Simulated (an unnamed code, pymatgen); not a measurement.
## What cell gives these lines?

The list is the powder pattern of one crystalline phase, taken with neutrons of λ = 1.494 Å. It contains Y and V. Its calculated density is 6.03 g/cm³.

Simulated with pymatgen: kinematic powder neutron diffraction, constant wavelength, bound coherent scattering lengths of natural elements, Lorentz factor 1/(sin² θ cos θ), nuclear scattering alone; no thermal factor. Listed are lines of intensity 0.1 or more between 5° and 120°.

2θ in degrees (relative intensity): 21.238 (98), 30.212 (100), 37.226 (30), 43.252 (17), 48.667 (85), 53.664 (72), 62.826 (19), 67.121 (64), 71.285 (48), 75.348 (29), 79.337 (9.2), 83.274 (40), 87.179 (76), 94.969 (5.9), 98.889 (70), 102.852 (52), 106.879 (22), 110.994 (22), 115.225 (69), 119.610 (35)

Q: What are the crystal system, the lattice parameters and the possible space groups?

Take 1/d² = (2 sin θ/λ)² for each line. The values are whole multiples N of one number, 0.060853 Å⁻², so the metric is cubic with N = h² + k² + l².

| 2θ (°) | 1/d² (Å⁻²) | N | hkl | a = d√N (Å) |
| --- | --- | --- | --- | --- |
| 21.238 | 0.06086 | 1 | 100 | 4.0537 |
| 30.212 | 0.12171 | 2 | 110 | 4.0537 |
| 37.226 | 0.18256 | 3 | 111 | 4.0537 |
| 43.252 | 0.24341 | 4 | 200 | 4.0538 |
| 48.667 | 0.30427 | 5 | 210 | 4.0538 |
| 53.664 | 0.36512 | 6 | 211 | 4.0538 |
| 62.826 | 0.48683 | 8 | 220 | 4.0538 |
| 67.121 | 0.54767 | 9 | 221, 300 | 4.0538 |
| 71.285 | 0.60854 | 10 | 310 | 4.0537 |
| 75.348 | 0.66939 | 11 | 311 | 4.0537 |
| 79.337 | 0.73025 | 12 | 222 | 4.0537 |
| 83.274 | 0.79110 | 13 | 320 | 4.0537 |
| 87.179 | 0.85194 | 14 | 321 | 4.0538 |
| 94.969 | 0.97366 | 16 | 400 | 4.0538 |
| 98.889 | 1.03450 | 17 | 322, 410 | 4.0538 |
| 102.852 | 1.09535 | 18 | 411, 330 | 4.0538 |
| 106.879 | 1.15621 | 19 | 331 | 4.0538 |
| 110.994 | 1.21707 | 20 | 420 | 4.0538 |
| 115.225 | 1.27791 | 21 | 421 | 4.0538 |
| 119.610 | 1.33877 | 22 | 332 | 4.0538 |

Cell: a = 4.0538 Å; volume 66.6 Å³.

In the true structure no condition holds for general hkl: the lattice is primitive. The space group sets no further condition on zones or rows. Absences alone leave P23, Pm-3, P432, P-43m and Pm-3m; intensities must choose among them.

The cell's mass is ρV/1.6605 = 242 u, which 1 × YV3 (241.73 u each) matches.

The structure behind the pattern is YV3 in Pm-3m (no. 221):

```
site  atom    x  y    z
  1a     Y    0  0    0
  3c     V  1/2  0  1/2
```

The structure is made up (other elements in a known structure type) and was relaxed with DFT (PBEsol) in that symmetry; it need not be stable.

Measured cost of the runs behind these results (YV3), all on 4 threads of Intel Xeon Platinum 8375C at 2.90GHz (Ice Lake), shared host:

| program | run | level | atoms | k-mesh | cutoff | wall time |
| --- | --- | --- | --- | --- | --- | --- |
| pymatgen | neutron powder pattern | – | – | – | – | 1.2 s |
| unnamed code | cell relaxation | PBEsol, spin-polarised | 4 | 7×7×7 | 420 eV | 15 s |

[Logs are printed without paths, hosts, clocks, repeated set-up lines and the standing remarks that a program may print on its own settings, such as how far it seeks lower states.]

[A formula made up here can match a known compound.]
